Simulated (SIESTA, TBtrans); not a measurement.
# Green-function transport: phenylene between adatoms on two Au(111) faces, 3 x 3 cell, part 2 of 2

A study of how the conductance of phenylene between adatoms on two Au(111) faces, 3 x 3 cell changes with the level of theory. The current runs along the third cell vector; the first and last atoms are layers of the leads.

SIESTA 5.4.2 and TBtrans 5.4.2; PBE, numerical atomic orbitals (DZP), PseudoDojo norm-conserving files converted to PSML; other levels are named step by step (the session's first sound run).

So far. Step 2 (The electrode): SIESTA lists orbital radii in bohr. The longest on the lead's atoms, 6.13 bohr, is 3.24 Å, so two such orbitals overlap up to 6.49 Å; the nearest atoms of layers two apart are 9.78 Å apart. The projectors of the pseudopotentials let the Hamiltonian reach a little farther than the overlap. Step 3 (Self-consistent junction, 0 V, case PBE, DZP): This run is periodic; the leads' self-energies come in only at the next step.

## 4. Transmission at zero bias, case PBE, DZP

This step: PBE, numerical atomic orbitals (DZP), PseudoDojo norm-conserving files converted to PSML; Hamiltonian of the periodic cell between leads' self-energies (TBtrans 5.4.2).

T(E) comes from the Green function of the saved Hamiltonian with both leads attached, energy by energy.

TBT.fdf

```
TS.Voltage 0 eV
TBT.HS DEV.TSHS
%block TBT.k
  4 0 0 0.0
  0 4 0 0.0
  0 0 1 0.0
%endblock TBT.k
%block TBT.Contour.line
  from -1.02 eV to 1.02 eV
  delta 0.04 eV
  method mid-rule
%endblock TBT.Contour.line
TBT.T.Bulk true
TBT.DOS.Gf true
TBT.T.Eig 3
TBT.Elecs.Eta 0.0001 eV
%include DEV.fdf
```

On the command line:

```console
$ OMP_NUM_THREADS=1 mpirun -n 4 tbtrans TBT.fdf > dzp.tbt0.out
```

The program printed:

```text
[set-up: chosen lines alone; mixer, timer, moment and ruler lines and repeats of a warning are left out throughout]
                           *  WELCOME TO TBtrans  *
reinit: Reading from file TBT.fdf
reinit: System Label: DEV
tbt: Number of transport k-points = 10
tbt: Electronic temperature (reference)             =  300.0000 K
tbt: No applied bias
tbt:           >> Electrodes <<
tbt: >> Left
tbt:   Chemical shift                               =    0.000000 eV
tbt:   Electronic temperature                       =  300.000000 K
tbt:   Electrode self-energy imaginary Eta          =  0.1000E-03 eV
tbt: >> Right
tbt:   Chemical shift                               =    0.000000 eV
tbt:   Electronic temperature                       =  300.000000 K
tbt:   Electrode self-energy imaginary Eta          =  0.1000E-03 eV
ts:              >> TBtrans contour <<
 Left principal cell is perfect!
 Right principal cell is perfect!
Region (30): [A]-device
  [ 28 -- 57 ]
  [ 1 -- 27 ]
  [ 28 -- 33 ]
  [ 58 -- 84 ]
  [ 40 -- 57 ]
Region (3): [TRI] device region
tbt: [memory] sum of electrode and sparse: 52.246 MB
tbt: Estimated file size of DEV.TBT.nc: 2.951 MB
[...]
Currents (ensure entire Fermi function window):
Left -> Right, V [V] / I [A]:  0.00000     V /  0.00000     A
Left -> Right, V [V] / P [W]:  0.00000     V /  0.00000     W
```

Run time: 29 min. Hardware: 4 MPI ranks of Arm Neoverse V1, shared host; peak memory 0.64 GiB.

Numbers from this step:

```yaml
transmission_at_the_fermi_level: 0.1951
open_channels_of_the_lead: 7.685
conductance: 0.1904 G₀
thermopower: 17.79 μV/K
```

One spin. Table of transmission by energy, zero at the Fermi level:

```tsv
energy (eV)	transmission
-1.000	1.56
-0.960	1.76
-0.920	1.66
-0.880	1.39
-0.800	1.01
-0.720	0.817
-0.640	0.689
-0.600	0.635
-0.520	0.542
-0.440	0.464
-0.360	0.395
-0.320	0.366
-0.240	0.316
-0.160	0.270
-0.120	0.247
-0.040	0.206
0.000	0.195
0.040	0.168
0.120	0.137
0.160	0.123
0.240	0.0949
0.320	0.0822
0.360	0.0799
0.440	0.103
0.480	0.255
0.520	0.204
0.600	0.0436
0.640	0.0343
0.720	0.0305
0.800	0.0276
0.880	0.0251
0.920	0.0240
1.000	0.0221
```

At the mean Fermi level; k in fractions of b1, b2. Transmission by k:

```tsv
k1	k2	weight	t
-0.25	-2.69e-17	0.125	0.1588
0	0	0.0625	0.1787
0.5	5.37e-17	0.0625	0.2274
-0.25	0.25	0.125	0.2136
0	0.25	0.125	0.1588
0.25	0.25	0.125	0.1596
0.5	0.25	0.125	0.2191
-0.25	0.5	0.125	0.2192
0	0.5	0.0625	0.2274
0.5	0.5	0.0625	0.2307
```

One spin. Table of open channels of the lead by energy, zero at the Fermi level:

```tsv
energy (eV)	open channels of the lead
-1.000	5.69
-0.960	5.68
-0.880	5.69
-0.840	5.69
-0.800	5.69
-0.720	5.69
-0.680	5.69
-0.640	5.69
-0.560	5.81
-0.520	5.81
-0.440	6.56
-0.400	6.56
-0.360	6.56
-0.280	7.68
-0.240	7.68
-0.200	7.68
-0.120	7.68
-0.080	7.68
-0.040	7.68
0.000	7.68
0.040	7.68
0.080	7.68
0.120	7.68
0.200	7.68
0.240	7.31
0.280	7.31
0.360	7.31
0.400	7.31
0.440	7.31
0.520	7.31
0.560	7.31
0.640	7.31
0.680	7.31
0.720	7.31
0.800	7.31
0.840	7.31
0.880	7.31
0.960	7.31
1.000	7.31
```

The eigenchannel transmission by energy, zero at the Fermi level:

```tsv
energy (eV)	channel 1	channel 2	channel 3
-1.000	0.835	0.729	2.0e-4
-0.960	0.979	0.785	1.9e-4
-0.880	0.806	0.587	1.7e-4
-0.840	0.761	0.406	1.7e-4
-0.800	0.733	0.277	1.7e-4
-0.720	0.677	0.140	1.6e-4
-0.680	0.644	0.106	1.6e-4
-0.640	0.607	0.0820	1.6e-4
-0.560	0.533	0.0538	1.6e-4
-0.520	0.497	0.0447	1.6e-4
-0.440	0.431	0.0329	1.6e-4
-0.400	0.399	0.0292	1.6e-4
-0.360	0.369	0.0260	1.6e-4
-0.280	0.318	0.0216	1.7e-4
-0.240	0.296	0.0200	1.8e-4
-0.200	0.274	0.0189	1.8e-4
-0.120	0.230	0.0169	1.9e-4
-0.080	0.210	0.0159	1.9e-4
-0.040	0.191	0.0151	2.0e-4
0.000	0.181	0.0143	2.0e-4
0.040	0.155	0.0133	2.0e-4
0.080	0.140	0.0120	1.9e-4
0.120	0.125	0.0115	2.0e-4
0.200	0.144	0.0111	2.1e-4
0.240	0.0841	0.0107	2.1e-4
0.280	0.0766	0.0103	2.2e-4
0.360	0.0701	0.00956	2.2e-4
0.400	0.0733	0.00927	2.2e-4
0.440	0.0937	0.00900	2.2e-4
0.520	0.195	0.00815	2.2e-4
0.560	0.161	0.00706	2.0e-4
0.640	0.0278	0.00631	1.6e-4
0.680	0.0260	0.00602	1.8e-4
0.720	0.0244	0.00596	2.0e-4
0.800	0.0214	0.00596	2.2e-4
0.840	0.0201	0.00596	2.3e-4
0.880	0.0189	0.00596	2.4e-4
0.960	0.0168	0.00596	2.5e-4
1.000	0.0159	0.00596	2.6e-4
```

The conductance is 0.190 G0. The largest eigenchannels at the Fermi level pass 0.18 and 0.014 (means over the transverse mesh). The thermopower is positive, since T(E) falls through the Fermi level. By hand: With G0 = 2e²/h = 77.48 µS, G = 0.190 × 77.48 µS = 14.8 µS, a resistance of 67.8 kΩ a cell. Mott's formula S = −(π²k²T/3e) d ln T/dE has the factor 7.33 µV/K × eV at 300 K; T(−0.05 eV) = 0.2111 and T(+0.05 eV) = 0.1642 give a slope of -2.51 per eV and S ≈ 18.4 µV/K, against 17.8 from the full integral.

## 5. The junction at zero bias, case basis SZP

This step: PBE, numerical atomic orbitals (SZP), PseudoDojo norm-conserving files converted to PSML; periodic run of the junction (SIESTA 5.4.2).

Changed here: basis SZP. A smaller basis is cheaper as a rule and a larger one more complete; the conductance shows what that is worth. The electrode was run again at this level first.

DEV.fdf

```
SystemLabel DEV
NumberOfAtoms 84
NumberOfSpecies 3
%block ChemicalSpeciesLabel
  1 79 Au
  2 6 C
  3 1 H
%endblock ChemicalSpeciesLabel
LatticeConstant 1.0 Ang
%block LatticeVectors
  8.845906 0.000000 0.000000
  4.422953 7.660779 0.000000
  0.000000 0.000000 28.096097
%endblock LatticeVectors
AtomicCoordinatesFormat Ang
%block AtomicCoordinatesAndAtomicSpecies
  0.000000 0.000000 1.203775 1
  1.474318 2.553593 1.203775 1
  2.948635 5.107186 1.203775 1
  2.948635 0.000000 1.203775 1
  4.422953 2.553593 1.203775 1
  5.897271 5.107186 1.203775 1
  5.897271 0.000000 1.203775 1
  7.371588 2.553593 1.203775 1
  8.845906 5.107186 1.203775 1
  1.474318 0.851198 3.611326 1
  2.948635 3.404791 3.611326 1
  4.422953 5.958384 3.611326 1
  4.422953 0.851198 3.611326 1
  5.897271 3.404791 3.611326 1
  7.371588 5.958384 3.611326 1
  7.371588 0.851198 3.611326 1
  8.845906 3.404791 3.611326 1
  10.320223 5.958384 3.611326 1
  2.948635 1.702395 6.018877 1
  4.422953 4.255988 6.018877 1
  5.897271 6.809581 6.018877 1
  5.897271 1.702395 6.018877 1
  7.371588 4.255988 6.018877 1
  8.845906 6.809581 6.018877 1
  8.845906 1.702395 6.018877 1
  10.320223 4.255988 6.018877 1
  11.794541 6.809581 6.018877 1
  4.422953 2.553593 8.185672 1
  4.422953 2.553593 10.245672 2
  6.284065 3.628138 10.399720 3
  2.561841 1.479048 10.399720 3
  5.469042 3.157571 10.943085 2
  3.376864 1.949616 10.943085 2
  5.469042 3.157570 12.337911 2
  3.376864 1.949616 12.337911 2
  6.284065 3.628138 12.881276 3
  2.561841 1.479048 12.881276 3
  4.422953 2.553593 13.035324 2
  4.422953 2.553593 15.095324 1
  1.474318 0.851198 17.262120 1
  2.948635 3.404791 17.262120 1
  4.422953 5.958384 17.262120 1
  4.422953 0.851198 17.262120 1
  5.897271 3.404791 17.262120 1
  7.371588 5.958384 17.262120 1
  7.371588 0.851198 17.262120 1
  8.845906 3.404791 17.262120 1
  10.320223 5.958384 17.262120 1
  2.948635 1.702395 19.669670 1
  4.422953 4.255988 19.669670 1
  5.897271 6.809581 19.669670 1
  5.897271 1.702395 19.669670 1
  7.371588 4.255988 19.669670 1
  8.845906 6.809581 19.669670 1
  8.845906 1.702395 19.669670 1
  10.320223 4.255988 19.669670 1
  11.794541 6.809581 19.669670 1
  0.000000 0.000000 22.077221 1
  1.474318 2.553593 22.077221 1
  2.948635 5.107186 22.077221 1
  2.948635 0.000000 22.077221 1
  4.422953 2.553593 22.077221 1
  5.897271 5.107186 22.077221 1
  5.897271 0.000000 22.077221 1
  7.371588 2.553593 22.077221 1
  8.845906 5.107186 22.077221 1
  1.474318 0.851198 24.484771 1
  2.948635 3.404791 24.484771 1
  4.422953 5.958384 24.484771 1
  4.422953 0.851198 24.484771 1
  5.897271 3.404791 24.484771 1
  7.371588 5.958384 24.484771 1
  7.371588 0.851198 24.484771 1
  8.845906 3.404791 24.484771 1
  10.320223 5.958384 24.484771 1
  2.948635 1.702395 26.892322 1
  4.422953 4.255988 26.892322 1
  5.897271 6.809581 26.892322 1
  5.897271 1.702395 26.892322 1
  7.371588 4.255988 26.892322 1
  8.845906 6.809581 26.892322 1
  8.845906 1.702395 26.892322 1
  10.320223 4.255988 26.892322 1
  11.794541 6.809581 26.892322 1
%endblock AtomicCoordinatesAndAtomicSpecies
XC.Functional GGA
XC.Authors PBE
PAO.BasisSize SZP
PAO.EnergyShift 0.01 Ry
PAO.SplitNorm 0.15
Mesh.Cutoff 300 Ry
ElectronicTemperature 300 K
Spin non-polarized
MaxSCFIterations 200
SCF.MustConverge true
SCF.DM.Tolerance 0.0001
SCF.H.Tolerance 0.001 eV
SCF.Mixer.Method Pulay
SCF.Mixer.Weight 0.05
SCF.Mixer.History 10
WriteMullikenPop 1
%block kgrid.MonkhorstPack
  4 0 0 0.0
  0 4 0 0.0
  0 0 2 0.0
%endblock kgrid.MonkhorstPack
%block TS.Elecs
  Left
  Right
%endblock TS.Elecs
%block TS.Elec.Left
  HS ELEC.TSHS
  chemical-potential Left
  semi-inf-direction -A3
  electrode-position 1
  bulk false
  Eta 0.0001 eV
  Out-of-core true
  tbt.Out-of-core false
%endblock TS.Elec.Left
%block TS.Elec.Right
  HS ELEC.TSHS
  chemical-potential Right
  semi-inf-direction +A3
  electrode-position end -1
  bulk false
  Eta 0.0001 eV
  Out-of-core true
  tbt.Out-of-core false
%endblock TS.Elec.Right
%block TS.ChemPots
  Left
  Right
%endblock TS.ChemPots
%block TS.ChemPot.Left
  mu V/2
  contour.eq
    begin
      C-Left
      T-Left
    end
%endblock TS.ChemPot.Left
%block TS.Contour.C-Left
  part circle
  from -130.0 eV + V/2 to -10 kT + V/2
  points 40
  method g-legendre
%endblock TS.Contour.C-Left
%block TS.Contour.T-Left
  part tail
  from prev to inf
  points 10
  method g-fermi
%endblock TS.Contour.T-Left
%block TS.ChemPot.Right
  mu -V/2
  contour.eq
    begin
      C-Right
      T-Right
    end
%endblock TS.ChemPot.Right
%block TS.Contour.C-Right
  part circle
  from -130.0 eV - V/2 to -10 kT - V/2
  points 40
  method g-legendre
%endblock TS.Contour.C-Right
%block TS.Contour.T-Right
  part tail
  from prev to inf
  points 10
  method g-fermi
%endblock TS.Contour.T-Right
TS.Elecs.Neglect.Principal true
TS.Contours.Eq.Pole 2.5 eV
%block TS.Contours.nEq
  neq
%endblock TS.Contours.nEq
%block TS.Contour.nEq.neq
  part line
  from -|V|/2 - 5 kT to |V|/2 + 5 kT
  delta 0.02 eV
  method mid-rule
%endblock TS.Contour.nEq.neq
SaveElectrostaticPotential true
DM.UseSaveDM true
SolutionMethod diagon
TS.HS.Save true
```

On the command line:

```console
$ OMP_NUM_THREADS=1 mpirun -n 4 siesta DEV.fdf > szp.scf0.out
```

The program printed:

```text
[...]
initatomlists: Number of atoms, orbitals, and projectors:     84  1032  1918
siesta: k-grid: Number of k-points = 23
Attempting to read DM from file... Failed...
InitMesh: MESH = 80 x 80 x 300 = 1920000
[...]
iscf     Eharris(eV)        E_KS(eV)     FreeEng(eV)     dDmax    Ef(eV) dHmax(eV)
[...]
scf:   20  -299317.301546  -299317.301564  -299317.362675  0.000178 -2.567717  0.003332
   scf:   21  -299317.301539  -299317.301553  -299317.362687  0.000091 -2.567998  0.001980
   scf:   22  -299317.301544  -299317.301549  -299317.362689  0.000030 -2.568178  0.001355
   scf:   23  -299317.301526  -299317.301538  -299317.362691  0.000043 -2.568300  0.000966
[...]
SCF Convergence by DM+H criterion
max |DM_out - DM_in|         :     0.0000430043
max |H_out - H_in|      (eV) :     0.0009664465
SCF cycle converged after 23 iterations
siesta:         Total = -299317.301538
siesta:         Fermi =      -2.568300
dhscf: Vacuum level (max, mean) =    3.129340    2.398291 eV
Job completed
```

Wall time 13 min (4 MPI ranks); peak memory 1.3 GiB.

Numbers from this step:

```
free energy  : -299317.3627 eV
Fermi energy : -2.568 eV
orbitals     : 1032
```

The largest force on an atom between the electrode layers is 3.3 eV/Å, so this geometry lies far from its minimum at this level.

## 6. Transmission at zero bias, case basis SZP

This step: PBE, numerical atomic orbitals (SZP), PseudoDojo norm-conserving files converted to PSML; Hamiltonian of the periodic cell between leads' self-energies (TBtrans 5.4.2).

TBT.fdf is that of step 4.

On the command line:

```console
$ OMP_NUM_THREADS=1 mpirun -n 4 tbtrans TBT.fdf > szp.tbt0.out
```

The program printed:

```text
[set-up: chosen lines alone; mixer, timer, moment and ruler lines and repeats of a warning are left out throughout]
                           *  WELCOME TO TBtrans  *
reinit: Reading from file TBT.fdf
reinit: System Label: DEV
tbt: Number of transport k-points = 10
tbt: Electronic temperature (reference)             =  300.0000 K
tbt: No applied bias
tbt:           >> Electrodes <<
tbt: >> Left
tbt:   Chemical shift                               =    0.000000 eV
tbt:   Electronic temperature                       =  300.000000 K
[...]
tbt:   Electronic temperature                       =  300.000000 K
tbt:   Electrode self-energy imaginary Eta          =  0.1000E-03 eV
ts:              >> TBtrans contour <<
 Left principal cell is perfect!
 Right principal cell is perfect!
Region (30): [A]-device
  [ 28 -- 57 ]
  [ 1 -- 27 ]
  [ 28 -- 33 ]
  [ 58 -- 84 ]
  [ 40 -- 57 ]
Region (3): [TRI] device region
tbt: [memory] sum of electrode and sparse: 28.173 MB
tbt: Estimated file size of DEV.TBT.nc: 2.031 MB
[...]
Currents (ensure entire Fermi function window):
Left -> Right, V [V] / I [A]:  0.00000     V /  0.00000     A
Left -> Right, V [V] / P [W]:  0.00000     V /  0.00000     W
```

Elapsed: 9.7 min, on 4 MPI ranks; peak memory 0.4 GiB.

Numbers from this step:

| Quantity | Value |
| --- | --- |
| transmission at the Fermi level | 0.1149 |
| conductance | 0.1189 G₀ |

One spin. The transmission by energy, zero at the Fermi level:

energy (eV), transmission and a bar:
```
   -1.000      0.964 ##############################
   -0.960      0.918 #############################
   -0.880      0.845 ##########################
   -0.840      0.808 #########################
   -0.800      0.769 ########################
   -0.720      0.680 #####################
   -0.680      0.631 ###################
   -0.640      0.578 ##################
   -0.560      0.481 ###############
   -0.520      0.436 #############
   -0.440      0.355 ###########
   -0.400      0.318 ##########
   -0.360      0.286 #########
   -0.280      0.231 #######
   -0.240      0.207 ######
   -0.200      0.185 #####
   -0.120      0.145 ####
   -0.080      0.129 ####
   -0.040      0.117 ###
    0.000      0.115 ###
    0.040      0.140 ####
    0.080      0.081 ##
    0.120      0.068 ##
    0.200      0.053 #
    0.240      0.051 #
    0.280      0.049 #
    0.360      0.055 #
    0.400      0.072 ##
    0.440      0.139 ####
    0.480      0.370 ###########
    0.520      0.366 ###########
    0.560      0.088 ##
    0.640      0.017 
    0.680      0.016 
    0.720      0.016 
    0.800      0.015 
    0.840      0.014 
    0.880      0.014 
    0.960      0.013 
    1.000      0.013
```

The conductance is 0.119 G0, 0.62 times that of the case PBE, DZP. The largest eigenchannels at the Fermi level pass 0.11 and 0.0090 (means over the transverse mesh).

## 7. Levels compared

This step: transmission of one junction over levels of basis, functional and code, with cost (SIESTA post-processed).

The levels are set side by side. They share one geometry, unless a row names other leads, so they differ by the settings that each row names.

Times from shared hosts. Ladder, by row:

```tsv
level	program	T at E_F, sum over listed spins	conductance (G0)	r.m.s. of T(E) from the first row	core-minutes, all zero-bias steps
PBE, DZP	TBtrans	0.1951	0.1904	0	268.6
basis SZP	TBtrans	0.1149	0.1189	0.2216	96.96
```

1e-10 stands for smaller values and for energies where a level's lead has no channel. Table of transmission by energy, zero at the Fermi level:

```tsv
energy (eV)	PBE, DZP	basis SZP
-1.000	1.56	0.964
-0.960	1.76	0.918
-0.920	1.66	0.880
-0.880	1.39	0.845
-0.800	1.01	0.769
-0.720	0.817	0.680
-0.640	0.689	0.578
-0.600	0.635	0.529
-0.520	0.542	0.436
-0.440	0.464	0.355
-0.360	0.395	0.286
-0.320	0.366	0.257
-0.240	0.316	0.207
-0.160	0.270	0.164
-0.120	0.247	0.145
-0.040	0.206	0.117
0.000	0.195	0.115
0.040	0.168	0.140
0.120	0.137	0.0684
0.160	0.123	0.0563
0.240	0.0949	0.0505
0.320	0.0822	0.0501
0.360	0.0799	0.0552
0.440	0.103	0.139
0.480	0.255	0.370
0.520	0.204	0.366
0.600	0.0436	0.0204
0.640	0.0343	0.0175
0.720	0.0305	0.0158
0.800	0.0276	0.0146
0.880	0.0251	0.0137
0.920	0.0240	0.0133
1.000	0.0221	0.0128
```

## 8. Summary of results

- conductance, PBE, DZP: 0.190 G₀
- conductance, basis SZP: 0.119 G₀

**Reading.** The conductance is 0.190 G0 by PBE, DZP and spans 0.119 (basis SZP) to 0.190 G0 (PBE, DZP) over the 2 levels of the ladder counted here; side tests aren't counted. So the choice matters moderately. Among rungs that give a conductance the cost spans 97 to 269 core-minutes on shared hosts, where costs within about 30 % count as alike and the number of cycles enters too; no other level comes within 10 % of the conductance by PBE, DZP. The geometry stands as built, unrelaxed; at zero bias the first case bears forces up to 1.6 eV/Å on atoms away from the electrode layers. Semilocal functionals misplace molecular levels, as a rule towards the Fermi level. The lower face lies in the electrode layer itself, so the junction's own Hamiltonian is kept there and the leads enter by their self-energies alone. In the case basis SZP T(E) doesn't run one way near the Fermi level; it lies from 0.081 to 0.14 within 0.08 eV. The transverse mesh and the energy step were not refined, so the conductance is not shown to be converged. Spin-orbit coupling is left out. Of the session's 7 records, 1 is not shown: repeated electrode runs and relaxations, cycles of the same form as earlier ones, some side tests of settings, or summaries that rest on unsound runs.

[Logs are printed without paths, hosts, clocks, repeated set-up lines and the standing remarks that a program may print on its own settings, such as how far it seeks lower states.]

[Hosts, paths, dates, database ids (printed as entryN), source tags and the programs' standing remarks are cut or masked in the printed files.]

[The hand estimate by Mott's formula is printed only where it lies within 25 % of the full integral.]
